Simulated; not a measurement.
# Scatterers in a linear C chain

Which defect blocks the current most, and in which spin?

Calculated with an electronic-structure code; DFT RPBE, plane waves, PAW; relaxation of a chain's period, in the first sound run; inputs show where later runs differ.

## 1. Set-up

The cell holds 1 atom: 1 C. Cell: a = 7.500 Å, b = 7.500 Å, c = 1.414 Å, α = 90.0°, β = 90.0°, γ = 90.0°. Vacuum lies along a and b. The structure's axis is c.

As a file:

```cif
data_structure
_symmetry_space_group_name_H-M 'P 1'
_symmetry_Int_Tables_number 1
_cell_length_a 7.5000
_cell_length_b 7.5000
_cell_length_c 1.4136
_cell_angle_alpha 90.000
_cell_angle_beta 90.000
_cell_angle_gamma 90.000
_cell_volume 79.52
loop_
_atom_site_label
_atom_site_type_symbol
_atom_site_fract_x
_atom_site_fract_y
_atom_site_fract_z
_atom_site_occupancy
C1 C 0.50000 0.50000 0.00000 1
```

## 2. Relaxation of atoms and period

Band widths follow the bond lengths, so the chain is relaxed first. The atoms and the third cell vector are free; the box across stays fixed as vacuum. Moments are seeded so that a magnetic state can form if it lies lower. A Fermi-Dirac smearing is set since the result may be a metal. The pressure printed is a third of the stress's trace over the whole box, vacuum included; only the stress along the axis is relaxed.

File input.yaml:

```yaml
crystal:
  lattice:
    - [7.5, 0.0, 0.0]
    - [0.0, 7.5, 0.0]
    - [0.0, 0.0, 1.4136]
  atoms:
    - { symbol: C, position: [0.5, 0.5, 0.0], spin: 0.3 }
magnetization:
  spin_polarized: true
kpoints:
  mp_grid: { grid: [1, 1, 57] }
scf:
  occupations: { method: fermi_dirac, width: 0.05 }
hamiltonian:
  xc: rpbe
relax:
  cell: { fix: [a, b, alpha, beta, gamma] }
  max_steps: 60
```

Command:

```sh
> dft run input.yaml --threads 4 --pin off --max-ram 8192MiB --backend cpu --events-out ev --progress --plain --runs-dir out
```

Numbers of over 12 decimals in the logs are rounded to 6 here.

What it wrote:

```text
Engine: dft, aarch64-unknown-linux-gnu
Pseudopotentials: kind: paw
Pseudopotential: C, paw, valence charge 4, recommended cutoff 420 eV (normal), C.paw
Functional definition: RPBE
  parameter kappa = 0.804
  parameter beta = 0.066725
  exchange = rpbe_x(kappa = kappa, mu = beta*pi^2/3)
  correlation = pbe_c(beta = beta)
Crystal: 1 atoms, lattice volume = 79.515 Å³
Basis set: ecut = 420 eV, 1581 PW (Γ), exchange–correlation on 108×108×20 points (8 copies of the dense FFT grid, shifted against one another)
Bands: 7, of which v1, the nominal top of the filled ones, is band 2 counted from 1 (1 counted from 0)
Symmetry: 16 space group operations
Space group: P4/mmm (ITA 123), of the structure as read, at distance tolerance 4.3e-5 Å
Magnetic group: BNS 123.339 (UNI 999), of the structure as read, at distance tolerance 4.3e-5 Å
k-points: 29 of 57
Non-local potential: C, projectors of the file, l = 0: 2, l = 1: 2, l = 2: 1
PAW form: soft (Blöchl's): semilocal exchange-correlation on the pseudo side does not see the compensation charge
PAW frozen core: C, regenerated for the run's functional, and the local potential with it (the file was generated under x = pbe(κ = 0.804, μ = 0.219515), c = pbe(β = 0.066725))
PAW one-centre angular grid: C, 110 points (default); XC on 64 Gauss nodes
Initial density: superposition of atomic densities (neutral atoms: chi_scale 0, normalization atom)
Starting moments: Σ|m| = 0.3 μB on 1 of 1 site
Initial wavefunctions: pseudopotential atomic-orbital guess
Functional: x = rpbe, c = pbe(β = 0.066725)
SCF iter   1: F=—  HF=-251.133763 eV  |F-HF|=—  |Δ(HF+E_count)|=         —  Δρ=1.97e-2 (↑1.32e-2 ↓1.97e-2)  dr2=7.22e-1  dr2_m=2.93e-2  M=0.042 μB ∫|m|=0.044 μB  β_m=0.30  ethr=3.10e-3  ⟨swp⟩=6.3  Hψ=3240  notcnv=0
preconditioner: auto → none  [insulator: Δε(μ)=0.443 eV  Ē_g=16.022 eV  σ=0.050 eV  W_gap=0.55  n_scr=8 (ndim 8)  ℏωp=7.2 eV  f_vac=0.680  D(μ)=0.42/eV (n_scr^D=4)  ε∞_Penn≈1.2]
SCF iter   2: F=—  HF=-250.938521 eV  |F-HF|=—  |Δ(HF+E_count)|=   1.95e-1  Δρ=1.21e-2 (↑8.27e-3 ↓1.21e-2)  dr2=2.14e-1  dr2_m=1.57e-2  M=0.036 μB ∫|m|=0.037 μB  β_m=0.30  ethr=3.10e-3  ⟨swp⟩=3.0  Hψ=1234  notcnv=0  defer=31
SCF iter   3: F=—  HF=-250.872815 eV  |F-HF|=—  |Δ(HF+E_count)|=   6.57e-2  Δρ=4.55e-3 (↑4.55e-3 ↓3.73e-3)  dr2=8.24e-3  dr2_m=7.97e-3  M=0.034 μB ∫|m|=0.035 μB  β_m=0.30  ethr=3.10e-3  ⟨swp⟩=2.2  Hψ=727  notcnv=0  defer=31
SCF iter   4: F=—  HF=-250.876188 eV  |F-HF|=—  |Δ(HF+E_count)|=   3.37e-3  Δρ=2.62e-3 (↑2.14e-3 ↓2.62e-3)  dr2=5.49e-4  dr2_m=4.04e-3  M=0.033 μB ∫|m|=0.033 μB  β_m=0.30  ethr=2.06e-4  ⟨swp⟩=2.8  Hψ=714  notcnv=0  defer=43
SCF iter   5: F=—  HF=-250.877745 eV  |F-HF|=—  |Δ(HF+E_count)|=   1.56e-3  Δρ=1.74e-3 (↑1.74e-3 ↓1.72e-3)  dr2=5.71e-6  dr2_m=2.18e-3  M=0.030 μB ∫|m|=0.030 μB  β_m=0.30  ethr=1.37e-5  ⟨swp⟩=2.7  Hψ=577  notcnv=0  defer=43
SCF iter   6: F=—  HF=-250.878695 eV  |F-HF|=—  |Δ(HF+E_count)|=   9.50e-4  Δρ=1.30e-3 (↑1.29e-3 ↓1.30e-3)  dr2=7.73e-7  dr2_m=1.22e-3  M=0.027 μB ∫|m|=0.027 μB  β_m=0.30  ethr=1.43e-7  ⟨swp⟩=2.1  Hψ=751  notcnv=0  defer=43
SCF iter   7: F=—  HF=-250.879226 eV  |F-HF|=—  |Δ(HF+E_count)|=   5.31e-4  Δρ=9.94e-4 (↑9.94e-4 ↓9.94e-4)  dr2=3.83e-9  dr2_m=7.20e-4  M=0.024 μB ∫|m|=0.024 μB  β_m=0.30  ethr=1.93e-8  ⟨swp⟩=2.2  Hψ=503  notcnv=0  defer=43
Mixer restart at iter 7: flushing history
spin-set hold released at iteration 7 (site moments contracting): the magnetisation degrees of freedom join the quasi-Newton model from the next iteration; the mixer history was flushed
SCF iter   8: F=—  HF=-250.879542 eV  |F-HF|=—  |Δ(HF+E_count)|=   3.16e-4  Δρ=7.77e-4 (↑7.77e-4 ↓7.77e-4)  dr2=1.86e-9  dr2_m=4.40e-4  M=0.021 μB ∫|m|=0.021 μB  β_m=0.60  ethr=9.58e-11  ⟨swp⟩=3.3  Hψ=634  notcnv=0  defer=43
SCF iter   9: F=—  HF=-250.880099 eV  |F-HF|=—  |Δ(HF+E_count)|=   5.56e-4  Δρ=1.77e-4 (↑1.77e-4 ↓1.77e-4)  dr2=7.33e-11  dr2_m=2.28e-5  M=0.007 μB ∫|m|=0.007 μB  β_m=0.82  ethr=4.64e-11  ⟨swp⟩=4.1  Hψ=835  notcnv=0  defer=43
SCF iter  10: F=—  HF=-250.880134 eV  |F-HF|=—  |Δ(HF+E_count)|=   3.56e-5  Δρ=3.86e-5 (↑3.85e-5 ↓3.86e-5)  dr2=6.26e-11  dr2_m=1.09e-6  M=0.001 μB ∫|m|=0.001 μB  β_m=0.91  ethr=1.83e-12  ⟨swp⟩=4.7  Hψ=800  notcnv=0  defer=43
SCF iter  11: F=—  HF=-250.880136 eV  |F-HF|=—  |Δ(HF+E_count)|=   2.10e-6  Δρ=3.51e-6 (↑3.51e-6 ↓3.32e-6)  dr2=6.90e-11  dr2_m=8.49e-9  M=-0.000 μB ∫|m|=0.000 μB  β_m=0.96  ethr=1.56e-12  ⟨swp⟩=4.6  Hψ=979  notcnv=0
SCF iter  12: F=—  HF=-250.880136 eV  |F-HF|=—  |Δ(HF+E_count)|=   1.20e-8  Δρ=4.61e-7 (↑4.61e-7 ↓3.43e-7)  dr2=5.73e-11  dr2_m=1.11e-10  M=0.000 μB ∫|m|=0.000 μB  β_m=0.82  ethr=1.56e-12  ⟨swp⟩=3.1  Hψ=799  notcnv=0
SCF iter  13: F=—  HF=-250.880136 eV  |F-HF|=—  |Δ(HF+E_count)|=  2.12e-10  Δρ=1.30e-7 (↑1.01e-7 ↓1.30e-7)  dr2=2.87e-12  dr2_m=9.39e-12  M=0.000 μB ∫|m|=0.000 μB  β_m=0.74  ethr=1.43e-12  ⟨swp⟩=2.0  Hψ=679  notcnv=0
SCF iter  14: F=-250.880136 eV  HF=-250.880136 eV  |F-HF|=4.26e-13  |Δ(HF+E_count)|=  2.06e-11  Δρ=1.91e-8 (↑1.80e-8 ↓1.91e-8)  dr2=7.54e-15  dr2_m=2.48e-13  M=0.000 μB ∫|m|=0.000 μB  ethr=1.00e-12  ⟨swp⟩=2.0  Hψ=650  notcnv=0
WARN: the starting moments were not kept: the SCF closed with an absolute magnetisation of 9.0e-7 μB, where they sum to 0.3 μB in size (1 site). That is at most 0.1 of that sum. Measured as dr2_m measures the in/out step, that magnetisation stands 4.2e-13 eV from none, at or under the dr2_threshold of 1.0e-7 eV: it is no larger than a step whose dr2_m would equal this threshold. The system may hold no moment; this SC [...]
SCF 1 converged in 14 iterations: F = -250.880136 eV  dr2 = 7.54e-15
  greatest PAW one-centre occupation: 0.631 electrons in one spin orbital (limit 2), on the C atom at site 0 (counted from 0), in its partial waves of l = 0
relax step   1: F+E_penalty+E_count = -250.88013638 eV  Δ(F+E_penalty+E_count) = +0.000e0 eV  max|allowed force component| = 0.000e0 eV/Å  Δτ_max = 0.0000 Å  P = -6.378 GPa  Ω = 79.515 Å³  fix = [a, b, alpha, beta, gamma]  reactions: a +0.021, b +0.021 GPa  (14 SCF iters, dr2 threshold 1.00e-7 eV, accepted)
Crystal: 1 atoms, lattice volume = 75.639 Å³
Basis set: ecut = 420 eV, 1501 PW (Γ), exchange–correlation on 108×108×20 points (8 copies of the dense FFT grid, shifted against one another)
Initial density: handed on by an earlier stage of this run
Starting moments: Σ|m| = 0.3 μB on 1 of 1 site; this step starts from the density that it was given
Initial wavefunctions: those handed on with the density
iter 1 solved again at ethr=1.70e-3 eV; its pass at ethr=3.10e-3 eV (dr2=6.80e-2 eV) is discarded
[...]
iter 6 did not close the SCF: its close was put off for a magnetic moment that had not settled (scf_convergence_deferred on its scf_iter line)
SCF iter   6: F=-251.357437 eV  HF=-251.357437 eV  |F-HF|=1.61e-8  |Δ(HF+E_count)|=   4.91e-7  Δρ=6.36e-6 (↑4.36e-6 ↓6.36e-6)  dr2=4.64e-9  dr2_m=1.63e-8  M=0.000 μB ∫|m|=0.000 μB  β_m=0.96  ethr=3.20e-10  ⟨swp⟩=4.2  Hψ=950  notcnv=0
iter 7 did not close the SCF: its close was put off for a magnetic moment that had not settled (scf_convergence_deferred on its scf_iter line)
SCF iter   7: F=-251.357437 eV  HF=-251.357437 eV  |F-HF|=8.48e-11  |Δ(HF+E_count)|=   3.49e-8  Δρ=7.12e-7 (↑7.12e-7 ↓4.20e-7)  dr2=1.45e-10  dr2_m=1.49e-10  M=0.000 μB ∫|m|=0.000 μB  β_m=0.94  ethr=1.16e-10  ⟨swp⟩=1.6  Hψ=1174  notcnv=0
SCF iter   8: F=-251.357437 eV  HF=-251.357437 eV  |F-HF|=4.26e-13  |Δ(HF+E_count)|=  2.70e-10  Δρ=7.70e-8 (↑7.70e-8 ↓3.03e-8)  dr2=2.22e-12  dr2_m=9.17e-13  M=0.000 μB ∫|m|=0.000 μB  ethr=3.63e-12  ⟨swp⟩=1.0  Hψ=1101  notcnv=0
the starting moments were not kept: the SCF closed with an absolute magnetisation of 1.2e-6 μB, where they sum to 0.3 μB in size (1 site). That is at most 0.1 of that sum. Measured as dr2_m measures the in/out step, that magnetisation stands 8.3e-13 eV from none, at or under the dr2_threshold of 1.0e-7 eV: it is no larger than a step whose dr2_m would equal this threshold.
SCF 3 converged in 8 iterations: F = -251.357437 eV  dr2 = 2.22e-12
  greatest PAW one-centre occupation: 0.701 electrons in one spin orbital (limit 2), on the C atom at site 0 (counted from 0), in its partial waves of l = 0
relax step   3: F+E_penalty+E_count = -251.35743667 eV  Δ(F+E_penalty+E_count) = -1.093e-1 eV  max|allowed force component| = 0.000e0 eV/Å  Δτ_max = 0.0000 Å  P = +0.835 GPa  Ω = 71.762 Å³  energy of the carried Pulay correction = +1.973e-3 eV  fix = [a, b, alpha, beta, gamma]  reactions: a +0.033, b +0.033 GPa  (8 SCF iters, dr2 threshold 1.00e-7 eV, accepted)
[...]
relax step   4: F+E_penalty+E_count = -251.36195796 eV  Δ(F+E_penalty+E_count) = -4.521e-3 eV  max|allowed force component| = 0.000e0 eV/Å  Δτ_max = 0.0000 Å  P = +0.010 GPa  Ω = 72.394 Å³  energy of the carried Pulay correction = +1.801e-3 eV  fix = [a, b, alpha, beta, gamma]  reactions: a +0.033, b +0.033 GPa  (7 SCF iters, dr2 threshold 1.00e-7 eV, accepted)
[...]
relax step   5: F+E_penalty+E_count = -251.36087092 eV  Δ(F+E_penalty+E_count) = +1.087e-3 eV  max|allowed force component| = 0.000e0 eV/Å  Δτ_max = 0.0000 Å  P = -0.010 GPa  Ω = 72.394 Å³  fix = [a, b, alpha, beta, gamma]  reactions: a +0.016, b +0.016 GPa  stress off target by 6.12e-2 GPa on what of the cell is left free  SCF on the basis re-selected at this cell (its energy is not comparable with the rows above)  (5 SCF iters)
[...]
relax step   6: F+E_penalty+E_count = -251.36087879 eV  Δ(F+E_penalty+E_count) = -7.872e-6 eV  max|allowed force component| = 0.000e0 eV/Å  Δτ_max = 0.0000 Å  P = +0.010 GPa  Ω = 72.378 Å³  energy of the carried Pulay correction = +4.798e-6 eV  fix = [a, b, alpha, beta, gamma]  reactions: a +0.016, b +0.016 GPa  (6 SCF iters, dr2 threshold 9.37e-9 eV, accepted)
iter 1 solved again at ethr=7.30e-8 eV; its pass at ethr=3.10e-3 eV (dr2=2.92e-6 eV) is discarded
SCF iter   1: F=—  HF=-251.360878 eV  |F-HF|=—  |Δ(HF+E_count)|=         —  Δρ=2.30e-7 (↑2.30e-7 ↓2.30e-7)  dr2=2.17e-11  dr2_m=1.74e-13  M=0.000 μB ∫|m|=0.000 μB  β_m=0.30  ethr=7.30e-8  ⟨swp⟩=3.3  Hψ=4389  notcnv=0
eigensolver tolerance schedule: the retry pair's looser diagonalisation over-reported the residual by 134870.46 of it (diagonalisation noise at an unbounded share of the residual, at the tolerance the schedule requests for it); recorded, not acted on — ethr = c·dr2/N_el stays at c = 1.0e-1
preconditioner: auto → none  [insulator: Δε(μ)=0.738 eV  Ē_g=19.003 eV  σ=0.050 eV  W_gap=0.75  n_scr=12 (ndim 8)  ℏωp=8.7 eV  f_vac=0.732  D(μ)=0.53/eV (n_scr^D=4)  ε∞_Penn≈1.2]
SCF iter   2: F=—  HF=-251.360878 eV  |F-HF|=—  |Δ(HF+E_count)|=   3.70e-7  Δρ=1.74e-7 (↑1.71e-7 ↓1.74e-7)  dr2=9.94e-12  dr2_m=1.21e-13  M=0.000 μB ∫|m|=0.000 μB  β_m=0.34  ethr=1.00e-12  ⟨swp⟩=3.7  Hψ=1544  notcnv=0
SCF iter   3: F=-251.360878 eV  HF=-251.360878 eV  |F-HF|=3.47e-11  |Δ(HF+E_count)|=  3.93e-11  Δρ=1.19e-7 (↑1.16e-7 ↓1.19e-7)  dr2=4.05e-12  dr2_m=8.65e-14  M=0.000 μB ∫|m|=0.000 μB  ethr=1.00e-12  ⟨swp⟩=3.6  Hψ=1271  notcnv=0
the starting moments were not kept: the SCF closed with an absolute magnetisation of 4.3e-7 μB, where they sum to 0.3 μB in size (1 site). That is at most 0.1 of that sum. Measured as dr2_m measures the in/out step, that magnetisation stands 1.0e-13 eV from none, at or under the dr2_threshold of 1.0e-11 eV: it is no larger than a step whose dr2_m would equal this threshold.
SCF 7 converged in 3 iterations: F = -251.360878 eV  dr2 = 4.05e-12
relax step   7: F+E_penalty+E_count = -251.36087757 eV  Δ(F+E_penalty+E_count) = +1.227e-6 eV  max|allowed force component| = 0.000e0 eV/Å  Δτ_max = 0.0000 Å  P = +0.010 GPa  Ω = 72.378 Å³  fix = [a, b, alpha, beta, gamma]  reactions: a +0.016, b +0.016 GPa  stress off target by 1.60e-3 GPa on what of the cell is left free  SCF on the basis re-selected at this cell (its energy is not comparable with the rows above)  (3 SCF iters)
basis re-selected at this cell: Δ(F+E_penalty+E_count) = +1.227e-6 eV, ΔP = +0.000 GPa vs the last step (what re-selecting the basis moved, of the pressure what is left beyond the Pulay correction that the steps carried, after the strain that the cell walked since its last selection, with what the two solves' SCF thresholds leave and, on support functions, any second-order correction that the steps lacked; it is no measure of the basis error at this ecutwfc). This SCF's stress stands 1.60e-3 GPa from its target on what of the cell is left free (relax.cell.stress_tol is 5.00e-2 GPa) and its largest allowed force component is 0.00e0 eV/Å (relax.f_tol is 1.00e-2 eV/Å): [rest of the remark cut]
SCF converged after 3 iterations
Magnetization: 0.0000 μB (2.0000 up, 2.0000 down)
Absolute magnetization: 0.0000 μB (∫|ρ↑−ρ↓|, with the PAW one-centre terms)
Spin contamination: 0.0000 ħ² per cell (⟨S²⟩ above its minimum at these occupations)
Per-site moments (μB) at R_I (Å): [(1.329242377121362e-7, 0.530775)]
Free energy (F): -251.360878 eV
Harris-Foulkes:  -251.360878 eV  (|F-HF|=3.47e-11)
Internal energy: -251.356931 eV  (E = F + TS)
E sigma→0 (E₀):  -251.358904 eV
Entropy (-TS):   -0.003946 eV (-3.946 meV/atom)
Fermi energy:    -3.858383 eV
--- Per-component energies (eV) ---
  E_band       = -47.991397
  E_kinetic    = 88.162845
  E_local      = -459.813233  (includes V_loc(G=0)·N_el)
  E_nonlocal   = 27.198636
  E_hartree    = 180.253739
  E_xc         = -46.862544
  E_vxc        = -57.633364  (∫ρ·V_xc dr)
  E_paw        = -100.504069  (= ΣΔE_a)
  E_vpaw       = -6.413779  (= ΣTr[D̂ρ^β])
  E_aug_tail   = 0.000008  (compensation charges beyond the density's cutoff)
  E_ewald      = 60.222501
  E_core_change = -0.014814  (= ΣΔE_core)
  E_smearing   = -0.003946  (= −TS)
  E_closure    = 0.000000  (closes the sum)
  Σ components = -251.360878   (vs F -251.360878, Δ=0.00e0)
--- Forces (eV/Å), atoms counted from 1 ---
  atom   1  C      0.00000000     0.00000000     0.00000000
  max |Σ_I F_I| component: 8.68e-30 eV/Å
--- Stress (GPa, compression-positive) ---
        0.015568       0.000000       0.000000
        0.000000       0.015568       0.000000
        0.000000       0.000000      -0.001597
  P = ⅓ Tr σ = 0.0098 GPa (0.098 kbar)
--- Relaxed structure (5 steps of the walk, 5 accepted, 2 SCFs on fresh bases) ---
  F+E_penalty+E_count = -251.36087757 eV   max|allowed force component| = 0.000e0 eV/Å   (the final SCF, on the basis selected at the relaxed cell)
  cell:  # Å, volume = 72.3784 Å³
    - [7.5, 0.0, 0.0]
    - [0.0, 7.5, 0.0]
    - [0.0, 0.0, 1.286728]
  atoms:
    - { symbol: C, position: [0.5, 0.5, 0.0] }
```

The job ended after 5.2 s (4 threads of Arm Neoverse V1, shared host; peak memory 0.31 GiB).

Relaxation path:

```csv
step,energy less that of the first step (eV),largest force component (eV/Å),pressure (GPa),volume (Å³)
1,0.0000,0.0000,-6.38,79.52
2,-0.3680,0.0000,-3.50,75.64
3,-0.4773,0.0000,0.84,71.76
4,-0.4818,0.0000,0.01,72.39
5*,-0.4807,0.0000,-0.01,72.39
6,-0.4807,0.0000,0.01,72.38
7*,-0.4807,0.0000,0.01,72.38
```

Relaxation steps marked * repeat the geometry before them on a plane-wave basis chosen anew for their cell, so energy and pressure can jump there.

```csv
cell as run,before,after,change
c (Å),1.414,1.287,-9.0 %
```

Final coordinates:

```xyz
1
Lattice="7.5000 0.0000 0.0000 0.0000 7.5000 0.0000 0.0000 0.0000 1.2867" Properties=species:S:1:pos:R:3
C     3.7500    3.7500    0.0000
```

Numbers from this step:

* energy at zero smearing: -251.3589 eV
* cell length along the wire: 1.287 Å

The cell's length comes to 1.287 Å with no moment.

## 3. The perfect wire

This step: DFT RPBE, plane waves, PAW; channels and complex bands of a perfect chain.

At the relaxed period the Bloch states of the perfect chain are found at each energy: those that move forward count the open channels, and those that decay describe how a disturbance dies away inside the wire itself. An energy step of 0.035 eV is under the 0.039 eV that the program asks for its thermal average at 300 K.

input.yaml, the sections that differ from step 2:

```yaml
crystal:
  lattice:
    - [7.5, 0.0, 0.0]
    - [0.0, 7.5, 0.0]
    - [0.0, 0.0, 1.2867277183]
  atoms:
    - { symbol: C, position: [0.5, 0.5, 0.0] }
kpoints:
  mp_grid: { grid: [1, 1, 63] }
output:
  transmission:
    e_range: [-2, 2]
    de: 0.035
    kmesh: [1, 1]
    reduced_basis: true
    leads: [[0, 0]]
# scf, hamiltonian: as in step 2
# magnetization: removed
# relax: removed
```

What it wrote:

```text
[...]
Crystal: 1 atoms, lattice volume = 72.378 Å³
Basis set: ecut = 420 eV, 1405 PW (Γ)
Bands: 6, of which v1, the nominal top of the filled ones, is band 2 counted from 1 (1 counted from 0)
Symmetry: 16 space group operations
[...]
k-points: 32 of 63
[...]
SCF iter   1: F=—  HF=-251.361699 eV  |F-HF|=—  |Δ(HF+E_count)|=         —  Δρ=2.56e-3  dr2=1.70e-3  ethr=1.77e-3  ⟨swp⟩=5.5  Hψ=1633  notcnv=0
[...]
SCF iter   6: F=-251.361294 eV  HF=-251.361294 eV  |F-HF|=5.71e-11  |Δ(HF+E_count)|=   4.34e-9  Δρ=1.67e-7  dr2=1.14e-11  ethr=5.01e-11  ⟨swp⟩=2.8  Hψ=767  notcnv=0
SCF 1 converged in 6 iterations: F = -251.361294 eV  dr2 = 1.14e-11
[...]
transmission: 2 of 12 steps passed
transmission: 4 of 12 steps passed
[...]
transmission: 12 of 12 steps passed
SCF converged after 6 iterations
Free energy (F): -251.361294 eV
[...]
Internal energy: -251.357723 eV  (E = F + TS)
E sigma→0 (E₀):  -251.359508 eV
Entropy (-TS):   -0.003571 eV (-3.571 meV/atom)
Fermi energy:    -3.622392 eV
[...]
--- Band table (eV; the first three rows and the last of 32) ---
[...]
--- Transmission ---
  basis      : 497 plane waves across, 2 finite elements along
  points     : 1, standing for a mesh of 1 x 1
  filling    : by the input's occupations and mesh, since the crystals that have channels conduct as metals do. If one of these is a semiconductor, that mesh has misplaced its level
  energies   : 115 from -2.000000 to 1.990000 eV about the Fermi level, 0.035000 eV apart; the leads are filled to 0.000000 eV, and channels, transmission and decay are at -0.005000 eV
  crystal 0  : C1, at the sites [0, 0], period 1.2867 Å: whole cells are its period
    offset         : up to 0.0000 Å between an atom of the period and one for which it stands
    filled         : 111.2 meV over the level at which it is neutral
    channels       : 2.000000e0 a spin
    conductance    : 2.7549e14 S/m² at 300 K; may be off by some 0.0 % by where its bands' edges are placed, 0.0 % from the distance to neutral
```

Wall time 4 s (4 threads); peak memory 0.33 GiB.

The column dr2 measures how far the density is from self-consistency, as an energy; F and HF (Harris–Foulkes) agree once it is small.

Numbers from this step:

* energy at zero smearing: -251.3595 eV
* channels at the energy nearest the Fermi level, one spin: 2
* conductance of the lead as this run defines it: 2.000 G₀
* band gap: 0 eV

The open channels of the lead, one spin stays at 2 for energy from -2 to 1.99 eV.

The slowest values at each energy, most degenerate partners merged, listed up to 1.5 1/Å. Table of Im kz of the slowest decaying states by energy, zero at the Fermi level:

```csv
energy (eV),decay 1 (Å⁻¹),decay 2 (Å⁻¹),decay 3 (Å⁻¹),decay 4 (Å⁻¹)
-2.0000,0.842,1.25,1.45,1.50
-1.7550,0.844,1.22,1.43,1.48
-1.5100,0.845,1.20,1.41,1.45
-1.2650,0.845,1.17,1.38,1.43
-0.9850,0.845,1.14,1.36,1.40
-0.7400,0.844,1.11,1.33,1.38
-0.4950,0.842,1.08,1.31,1.36
-0.2500,0.840,1.05,1.28,1.33
-0.0050,0.837,1.01,1.26,1.31
0.2400,0.834,0.981,1.23,1.28
0.4850,0.830,0.947,1.21,1.26
0.7650,0.824,0.906,1.17,1.23
1.0100,0.819,0.869,1.15,1.20
1.2550,0.813,0.830,1.12,1.18
1.5000,0.789,0.806,1.09,1.15
1.7450,0.746,0.799,1.06,1.12
```

By hand: the program gives 2.7549 × 10^14 S/m² over the cell's cross-section of 56.25 Å² = 5.625 × 10^-19 m², so one cell conducts 1.550 × 10^-4 S. Divided by G0 = 2e²/h = 7.748 × 10^-5 S this is 2.00 G0, a resistance of 6.45 kΩ.

At the computed energy nearest the Fermi level there are 2 channels a spin, and the thermal average gives 2.00 G₀.

(Continued in part 2 of 4.)

[Logs are printed without paths, hosts, clocks, repeated set-up lines and the standing remarks that a program may print on its own settings, such as how far it seeks lower states.]

[Hosts, paths, dates, database ids (printed as entryN), source tags and the programs' standing remarks are cut or masked in the printed files.]
